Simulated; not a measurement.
**Electron scattering at the Σ3 (111) boundary in fcc Au with Sn (substitutional)**

Aim: the relaxed structure and the specific resistance of the Σ3 (111) boundary in fcc Au with Sn (substitutional).

Main program and level: unnamed code; plane-wave DFT, PBE, PAW files; relaxation of a bicrystal slab with its lowest layers held; PAW set soft_1, in the first sound run; inputs show where later runs differ.

### Step 1. Set-up

The cell holds 16 atoms: 15 Au and 1 Sn. Its edges and angles: a = 5.768 Å, b = 2.884 Å, c = 27.482 Å, α = 90.0°, β = 90.0°, γ = 120.0°. It derives from Au. built on the (1 1 1) plane; 2 overlapping atoms removed and the grains opened by 0 Å. Vacuum lies along c.

### Step 2. Relaxing the bicrystal

The boundary is built by mirroring the lower grain in the boundary plane and removing any atoms that overlap; then the Sn is put in at the boundary. A thin bicrystal slab is relaxed first, with the lowest layers held and the upper grain free to shift and open.

The input, input.yaml:

```yaml
crystal:
  lattice:
    - [5.7675164608, 0.0, 0.0]
    - [-1.4418791152, 2.4974078859, 0.0]
    - [0.0, 0.0, 27.4820511471]
  atoms:
    - { symbol: Au, position: [0.5, 0.0, 0.1819369294] }
    - { symbol: Au, position: [0.0, 0.0, 0.1819369294] }
    - { symbol: Au, position: [0.6666666667, 0.6666666667, 0.2676138945] }
    - { symbol: Au, position: [0.1666666667, 0.6666666667, 0.2676138945] }
    - { symbol: Au, position: [0.8333333333, 0.3333333333, 0.3532908595] }
    - { symbol: Au, position: [0.3333333333, 0.3333333333, 0.3532908595] }
    - { symbol: Sn, position: [0.0, 0.0, 0.4389678245] }
    - { symbol: Au, position: [0.5, 0.0, 0.4389678245] }
    - { symbol: Au, position: [0.8333333333, 0.3333333333, 0.5246447896] }
    - { symbol: Au, position: [0.3333333333, 0.3333333333, 0.5246447896] }
    - { symbol: Au, position: [0.6666666667, 0.6666666667, 0.6103217546] }
    - { symbol: Au, position: [0.1666666667, 0.6666666667, 0.6103217546] }
    - { symbol: Au, position: [0.5, 0.0, 0.6959987197] }
    - { symbol: Au, position: [0.0, 0.0, 0.6959987197] }
    - { symbol: Au, position: [0.3333333333, 0.3333333333, 0.7816756847] }
    - { symbol: Au, position: [0.8333333333, 0.3333333333, 0.7816756847] }
kpoints:
  mp_grid: { grid: [9, 9, 1] }
hamiltonian:
  xc: pbe
  pseudopotentials: { kind: paw, paw: { folder: soft_1 } }
scf:
  occupations: { method: fermi_dirac, width: 0.1 }
relax:
  f_tol: 0.03
  max_steps: 80
  constraints: [{ sites: [0, 1, 2, 3] }]
```

Launch:

```bash
> dft run input.yaml --threads 4 --pin off --max-ram 15360MiB --backend cpu --events-out ev --progress --plain --runs-dir out
```

Numbers of over 12 decimals in the logs are rounded to 6 here.

Output:

```text
Engine: dft, aarch64-unknown-linux-gnu
Pseudopotentials: kind: paw
Pseudopotential: Au, paw, valence charge 19, recommended cutoff 420 eV (normal), soft_1/Au.paw
Pseudopotential: Sn, paw, valence charge 14, recommended cutoff 420 eV (normal), soft_1/Sn.paw
Functional definition: PBE
  parameter kappa = 0.804
  parameter beta = 0.066725
  exchange = pbe_x(kappa = kappa, mu = beta*pi^2/3)
  correlation = pbe_c(beta = beta)
Crystal: 16 atoms, lattice volume = 395.847 Å³
Basis set: ecut = 420 eV, 7771 PW (Γ), exchange–correlation on 80×40×384 points (8 copies of the dense FFT grid, shifted against one another)
Bands: 180, of which v1, the nominal top of the filled ones, is band 150 counted from 1 (149 counted from 0)
Symmetry: 2 space group operations
Space group: Pm (ITA 6), of the structure as read, at distance tolerance 7.3e-5 Å
k-points: 25 of 81 (time reversal used)
Non-local potential: Au, projectors of the file, l = 0: 3, l = 1: 2, l = 2: 2, l = 3: 1
Non-local potential: Sn, projectors of the file, l = 0: 2, l = 1: 2, l = 2: 2, l = 3: 1
PAW form: soft (Blöchl's): semilocal exchange-correlation on the pseudo side does not see the compensation charge
PAW one-centre angular grid: Au, 590 points (default); XC on 64 Gauss nodes
PAW one-centre angular grid: Sn, 590 points (default); XC on 64 Gauss nodes
Initial density: superposition of atomic densities (neutral atoms: chi_scale 0, normalization atom)
Initial wavefunctions: pseudopotential atomic-orbital guess
Functional: x = pbe(κ = 0.804, μ = 0.219515), c = pbe(β = 0.066725)
SCF iter   1: F=—  HF=-203294.591515 eV  |F-HF|=—  |Δ(HF+E_count)|=         —  Δρ=5.65e-2  dr2=1.70e1  ethr=3.10e-3  ⟨swp⟩=6.1  Hψ=17110  notcnv=0  defer=205
preconditioner: auto → LDOS  [metal: Δε(μ)=0.037 eV  Ē_g=10.372 eV  σ=0.100 eV  W_gap=0.09  n_scr=116 (ndim 8)  ℏωp=25.0 eV  f_vac=0.292  D(μ)=5.49/eV (n_scr^D=30)  β→1.0]
SCF iter   2: F=—  HF=-203294.360093 eV  |F-HF|=—  |Δ(HF+E_count)|=   2.31e-1  Δρ=5.65e-2  dr2=1.19e1  ethr=3.10e-3  ⟨swp⟩=3.2  Hψ=9866  notcnv=0  defer=429
SCF iter   3: F=—  HF=-203290.518680 eV  |F-HF|=—  |Δ(HF+E_count)|=    3.84e0  Δρ=6.19e-3  dr2=1.90e-1  ethr=3.10e-3  ⟨swp⟩=2.0  Hψ=8305  notcnv=0  defer=445
SCF iter   4: F=—  HF=-203290.468680 eV  |F-HF|=—  |Δ(HF+E_count)|=   5.00e-2  Δρ=1.65e-3  dr2=2.49e-2  ethr=6.35e-5  ⟨swp⟩=3.4  Hψ=9735  notcnv=0  defer=443
SCF iter   5: F=—  HF=-203290.464694 eV  |F-HF|=—  |Δ(HF+E_count)|=   3.99e-3  Δρ=5.94e-4  dr2=1.21e-3  ethr=8.34e-6  ⟨swp⟩=2.1  Hψ=6283  notcnv=0  defer=443
SCF iter   6: F=—  HF=-203290.465414 eV  |F-HF|=—  |Δ(HF+E_count)|=   7.20e-4  Δρ=1.95e-4  dr2=3.80e-4  ethr=4.06e-7  ⟨swp⟩=2.8  Hψ=7299  notcnv=0  defer=443
SCF iter   7: F=-203290.465337 eV  HF=-203290.465341 eV  |F-HF|=3.94e-6  |Δ(HF+E_count)|=   7.29e-5  Δρ=4.76e-5  dr2=9.81e-6  ethr=7.53e-9  ⟨swp⟩=4.0  Hψ=18490  notcnv=0
SCF 1 converged in 7 iterations: F = -203290.465337 eV  dr2 = 9.81e-6
  greatest PAW one-centre occupation: 1.000 electrons in one spin orbital (limit 2), on the Au atom at site 0 (counted from 0), in its partial waves of l = 0
relax step   1: F+E_penalty+E_count = -203290.46533740 eV  Δ(F+E_penalty+E_count) = +0.000e0 eV  max|allowed force component| = 4.988e-1 eV/Å  Δτ_max = 0.0000 Å  (7 SCF iters, dr2 threshold 2.25e-5 eV, accepted)
Initial density: handed on by an earlier stage of this run
Initial wavefunctions: those handed on with the density
iter 1 solved again at ethr=8.10e-5 eV; its pass at ethr=3.10e-3 eV (dr2=2.42e-1 eV) is discarded
SCF iter   1: F=—  HF=-203290.677614 eV  |F-HF|=—  |Δ(HF+E_count)|=         —  Δρ=6.50e-3  dr2=2.43e-1  ethr=8.10e-5  ⟨swp⟩=2.0  Hψ=17878  notcnv=0  defer=414
preconditioner: auto → LDOS  [metal: Δε(μ)=0.034 eV  Ē_g=10.741 eV  σ=0.100 eV  W_gap=0.08  n_scr=116 (ndim 8)  ℏωp=25.0 eV  f_vac=0.283  D(μ)=5.22/eV (n_scr^D=26)  β→1.0]
SCF iter   2: F=—  HF=-203290.678063 eV  |F-HF|=—  |Δ(HF+E_count)|=   4.49e-4  Δρ=4.39e-3  dr2=2.32e-1  ethr=8.10e-5  ⟨swp⟩=2.5  Hψ=7221  notcnv=0  defer=414
SCF iter   3: F=—  HF=-203290.632793 eV  |F-HF|=—  |Δ(HF+E_count)|=   4.53e-2  Δρ=9.33e-4  dr2=1.06e-2  ethr=7.74e-5  ⟨swp⟩=2.1  Hψ=6865  notcnv=0  defer=414
SCF iter   4: F=—  HF=-203290.631890 eV  |F-HF|=—  |Δ(HF+E_count)|=   9.03e-4  Δρ=3.28e-4  dr2=1.41e-3  ethr=3.56e-6  ⟨swp⟩=2.8  Hψ=7516  notcnv=0  defer=432
SCF iter   5: F=—  HF=-203290.631652 eV  |F-HF|=—  |Δ(HF+E_count)|=   2.37e-4  Δρ=8.90e-5  dr2=9.29e-5  ethr=4.71e-7  ⟨swp⟩=2.2  Hψ=6268  notcnv=0  defer=432
SCF iter   6: F=-203290.631632 eV  HF=-203290.631638 eV  |F-HF|=6.10e-6  |Δ(HF+E_count)|=   1.42e-5  Δρ=2.49e-5  dr2=8.23e-6  ethr=5.20e-9  ⟨swp⟩=5.0  Hψ=16306  notcnv=0
SCF 2 converged in 6 iterations: F = -203290.631632 eV  dr2 = 8.23e-6
  greatest PAW one-centre occupation: 1.000 electrons in one spin orbital (limit 2), on the Au atom at site 15 (counted from 0), in its partial waves of l = 0
relax step   2: F+E_penalty+E_count = -203290.63163187 eV  Δ(F+E_penalty+E_count) = -1.663e-1 eV  max|allowed force component| = 3.470e-1 eV/Å  Δτ_max = 0.1946 Å  (6 SCF iters, dr2 threshold 1.56e-5 eV, accepted)
SCF iter   1: F=—  HF=-203290.912001 eV  |F-HF|=—  |Δ(HF+E_count)|=         —  Δρ=9.08e-3  dr2=4.26e-1  ethr=1.53e-3  ⟨swp⟩=6.3  Hψ=12923  notcnv=0  defer=356
preconditioner: auto → LDOS  [metal: Δε(μ)=0.025 eV  Ē_g=10.666 eV  σ=0.100 eV  W_gap=0.06  n_scr=116 (ndim 8)  ℏωp=25.0 eV  f_vac=0.277  D(μ)=5.21/eV (n_scr^D=26)  β→1.0]
SCF iter   2: F=—  HF=-203290.892175 eV  |F-HF|=—  |Δ(HF+E_count)|=   1.98e-2  Δρ=5.98e-3  dr2=3.47e-1  ethr=1.43e-4  ⟨swp⟩=2.4  Hψ=8710  notcnv=0  defer=431
SCF iter   3: F=—  HF=-203290.818691 eV  |F-HF|=—  |Δ(HF+E_count)|=   7.35e-2  Δρ=1.12e-3  dr2=8.34e-3  ethr=1.16e-4  ⟨swp⟩=2.0  Hψ=6904  notcnv=0  defer=431
SCF iter   4: F=—  HF=-203290.816668 eV  |F-HF|=—  |Δ(HF+E_count)|=   2.02e-3  Δρ=4.13e-4  dr2=1.46e-3  ethr=2.79e-6  ⟨swp⟩=3.0  Hψ=8413  notcnv=0  defer=431
SCF iter   5: F=—  HF=-203290.816781 eV  |F-HF|=—  |Δ(HF+E_count)|=   1.13e-4  Δρ=1.54e-4  dr2=1.82e-4  ethr=4.88e-7  ⟨swp⟩=2.0  Hψ=6278  notcnv=0  defer=418
SCF iter   6: F=—  HF=-203290.816752 eV  |F-HF|=—  |Δ(HF+E_count)|=   2.93e-5  Δρ=3.36e-5  dr2=1.33e-5  ethr=6.10e-8  ⟨swp⟩=2.0  Hψ=6516  notcnv=0  defer=418
SCF iter   7: F=-203290.816750 eV  HF=-203290.816750 eV  |F-HF|=1.40e-7  |Δ(HF+E_count)|=   1.50e-6  Δρ=9.67e-6  dr2=5.08e-7  ethr=2.52e-9  ⟨swp⟩=5.0  Hψ=15390  notcnv=0
SCF 3 converged in 7 iterations: F = -203290.816750 eV  dr2 = 5.08e-7
relax step   3: F+E_penalty+E_count = -203290.81674988 eV  Δ(F+E_penalty+E_count) = -1.851e-1 eV  max|allowed force component| = 1.478e-1 eV/Å  Δτ_max = 0.1948 Å  (7 SCF iters, dr2 threshold 7.52e-6 eV, accepted)
[...]
relax step   4: F+E_penalty+E_count = -203290.94002244 eV  Δ(F+E_penalty+E_count) = -1.233e-1 eV  max|allowed force component| = 7.425e-2 eV/Å  Δτ_max = 0.1956 Å  (7 SCF iters, dr2 threshold 3.97e-6 eV, accepted)
[...]
relax step   5: F+E_penalty+E_count = -203291.00931045 eV  Δ(F+E_penalty+E_count) = -6.929e-2 eV  max|allowed force component| = 3.741e-2 eV/Å  Δτ_max = 0.1947 Å  (7 SCF iters, dr2 threshold 1.00e-6 eV, accepted)
[...]
relax step   6: F+E_penalty+E_count = -203291.03883471 eV  Δ(F+E_penalty+E_count) = -2.952e-2 eV  max|allowed force component| = 1.772e-2 eV/Å  Δτ_max = 0.1902 Å  (9 SCF iters, accepted)
SCF iter   1: F=—  HF=-203291.054354 eV  |F-HF|=—  |Δ(HF+E_count)|=         —  Δρ=3.29e-3  dr2=6.77e-2  ethr=1.83e-4  ⟨swp⟩=4.1  Hψ=10188  notcnv=0  defer=428
preconditioner: auto → LDOS  [metal: Δε(μ)=0.027 eV  Ē_g=10.430 eV  σ=0.100 eV  W_gap=0.07  n_scr=116 (ndim 8)  ℏωp=25.0 eV  f_vac=0.253  D(μ)=5.43/eV (n_scr^D=30)  β→1.0]
SCF iter   2: F=—  HF=-203291.052222 eV  |F-HF|=—  |Δ(HF+E_count)|=   2.13e-3  Δρ=2.31e-3  dr2=6.49e-2  ethr=2.27e-5  ⟨swp⟩=2.7  Hψ=8334  notcnv=0  defer=426
SCF iter   3: F=—  HF=-203291.041122 eV  |F-HF|=—  |Δ(HF+E_count)|=   1.11e-2  Δρ=4.10e-4  dr2=3.22e-3  ethr=2.17e-5  ⟨swp⟩=2.0  Hψ=6400  notcnv=0  defer=426
SCF iter   4: F=—  HF=-203291.040870 eV  |F-HF|=—  |Δ(HF+E_count)|=   2.52e-4  Δρ=1.59e-4  dr2=5.93e-4  ethr=1.08e-6  ⟨swp⟩=3.0  Hψ=6705  notcnv=0  defer=426
SCF iter   5: F=—  HF=-203291.040835 eV  |F-HF|=—  |Δ(HF+E_count)|=   3.50e-5  Δρ=7.20e-5  dr2=5.40e-5  ethr=1.98e-7  ⟨swp⟩=2.0  Hψ=5947  notcnv=0  defer=426
SCF iter   6: F=—  HF=-203291.041179 eV  |F-HF|=—  |Δ(HF+E_count)|=   3.44e-4  Δρ=1.43e-5  dr2=2.13e-6  ethr=1.81e-8  ⟨swp⟩=2.4  Hψ=7003  notcnv=0  defer=426
SCF iter   7: F=—  HF=-203291.041179 eV  |F-HF|=—  |Δ(HF+E_count)|=   2.41e-7  Δρ=5.31e-6  dr2=1.68e-7  ethr=7.14e-10  ⟨swp⟩=2.8  Hψ=6962  notcnv=0  defer=426
SCF iter   8: F=-203291.041179 eV  HF=-203291.041179 eV  |F-HF|=2.18e-8  |Δ(HF+E_count)|=   1.36e-7  Δρ=1.73e-6  dr2=2.28e-8  ethr=3.34e-11  ⟨swp⟩=4.5  Hψ=14384  notcnv=0
SCF 7 converged in 8 iterations: F = -203291.041179 eV  dr2 = 2.28e-8
relax step   7: F+E_penalty+E_count = -203291.04117897 eV  Δ(F+E_penalty+E_count) = -2.344e-3 eV  max|allowed force component| = 9.467e-3 eV/Å  Δτ_max = 0.0658 Å  (8 SCF iters, accepted)
SCF converged after 8 iterations
Free energy (F): -203291.041179 eV
Harris-Foulkes:  -203291.041179 eV  (|F-HF|=2.18e-8)
Internal energy: -203290.865547 eV  (E = F + TS)
E sigma→0 (E₀):  -203290.953363 eV
Entropy (-TS):   -0.175632 eV (-10.977 meV/atom)
Fermi energy:    12.474226 eV
--- Per-component energies (eV) ---
  E_band       = -5431.965210
  E_kinetic    = 8833.413946
  E_local      = -209620.514685  (includes V_loc(G=0)·N_el)
  E_nonlocal   = 1615.552244
  E_hartree    = 102002.761868
  E_xc         = -3351.432694
  E_vxc        = -3996.635202  (∫ρ·V_xc dr)
  E_paw        = -150345.064588  (= ΣΔE_a)
  E_vpaw       = -6269.319736  (= ΣTr[D̂ρ^β])
  E_aug_tail   = 0.025209  (compensation charges beyond the density's cutoff)
  E_ewald      = 47574.393152
  E_smearing   = -0.175632  (= −TS)
  E_closure    = 0.000000  (closes the sum)
  Σ components = -203291.041179   (vs F -203291.041179, Δ=0.00e0)
--- Forces (eV/Å), atoms counted from 1 ---
  atom   1  Au     0.01472872     0.00850363    -0.46823137
  atom   2  Au    -0.01412072    -0.00815260    -0.46015496
  atom   3  Au    -0.03587263    -0.02071107     0.41746017
  atom   4  Au     0.03258591     0.01881348     0.50720239
  atom   5  Au    -0.00125506    -0.00072461    -0.00248655
  atom   6  Au     0.00135983     0.00078510    -0.00465223
  atom   7  Sn    -0.00154462    -0.00089179     0.00946672
  atom   8  Au     0.00064042     0.00036974    -0.00239638
  atom   9  Au    -0.00075707    -0.00043710    -0.00232036
  atom  10  Au     0.00058193     0.00033598     0.00517918
  atom  11  Au    -0.00009442    -0.00005451    -0.00242149
  atom  12  Au     0.00056428     0.00032579     0.00154942
  atom  13  Au     0.00054946     0.00031723    -0.00174171
  atom  14  Au     0.00046781     0.00027009     0.00019309
  atom  15  Au     0.00110186     0.00063616     0.00194284
  atom  16  Au     0.00106101     0.00061258     0.00130226
  max |Σ_I F_I| component: 1.09e-4 eV/Å
--- Relaxed structure (7 steps of the walk, 7 accepted, 0 SCFs on fresh bases) ---
  F+E_penalty+E_count = -203291.04117897 eV   max|allowed force component| = 9.467e-3 eV/Å
  atoms:
    - { symbol: Au, position: [0.500000, 0, 0.1819369294] }
    - { symbol: Au, position: [0.0, 0.0, 0.1819369294] }
    - { symbol: Au, position: [0.666667, 0.666667, 0.2676138945] }
    - { symbol: Au, position: [0.1666666667, 0.6666666667, 0.2676138945] }
    - { symbol: Au, position: [0.830430, 0.330430, 0.356819] }
    - { symbol: Au, position: [0.331542, 0.331542, 0.358322] }
    - { symbol: Sn, position: [0.0028941, 0.0028941, 0.453729] }
    - { symbol: Au, position: [0.505211, 0.00521051, 0.452368] }
    - { symbol: Au, position: [0.827864, 0.327864, 0.550030] }
    - { symbol: Au, position: [0.330254, 0.330254, 0.547709] }
    - { symbol: Au, position: [0.666939, 0.666939, 0.639745] }
    - { symbol: Au, position: [0.168755, 0.668755, 0.638668] }
    - { symbol: Au, position: [0.505970, 0.00596954, 0.728479] }
    - { symbol: Au, position: [0.0066672, 0.0066672, 0.728051] }
    - { symbol: Au, position: [0.341597, 0.341597, 0.818903] }
    - { symbol: Au, position: [0.841565, 0.341565, 0.818770] }
```

Run time: 5.9 min. Hardware: 4 threads of Arm Neoverse V1, shared host; peak memory 2.3 GiB; 23 min of CPU time.

Step by step:

```
step  energy less that of the first step (eV)  largest force component (eV/Å)
   1                                   0.0000                          0.4988
   2                                  -0.1663                          0.3470
   3                                  -0.3514                          0.1478
   4                                  -0.4747                          0.0742
   5                                  -0.5440                          0.0374
   6                                  -0.5735                          0.0177
   7                                  -0.5758                          0.0095
```

The run keeps the 2 symmetry operations that it works with, so distortions that break them were not tested.

The atoms that moved most (Å):

```
atom      dx      dy     dz  length
Au15   0.036   0.021  1.023   1.024
Au16   0.036   0.021  1.019   1.020
Au13   0.026   0.015  0.893   0.893
Au14   0.029   0.017  0.881   0.881
Au11   0.001   0.001  0.809   0.809
Au12   0.009   0.005  0.779   0.779
 Au9  -0.024  -0.014  0.698   0.698
Au10  -0.013  -0.008  0.634   0.634
```

This step gave:

```yaml
free_energy: -203291.0412 eV
energy_at_zero_smearing: -203290.9534 eV
fermi_energy: 12.47 eV
```

The largest force component on a free atom ends at 0.0095 eV/Å, under the tolerance of 0.03, after 7 steps.

(Part 1 of 2 ends here.)

[Logs are printed without paths, hosts, clocks, repeated set-up lines and the standing remarks that a program may print on its own settings, such as how far it seeks lower states.]

[Hosts, paths, dates, database ids (printed as entryN), source tags and the programs' standing remarks are cut or masked in the printed files.]
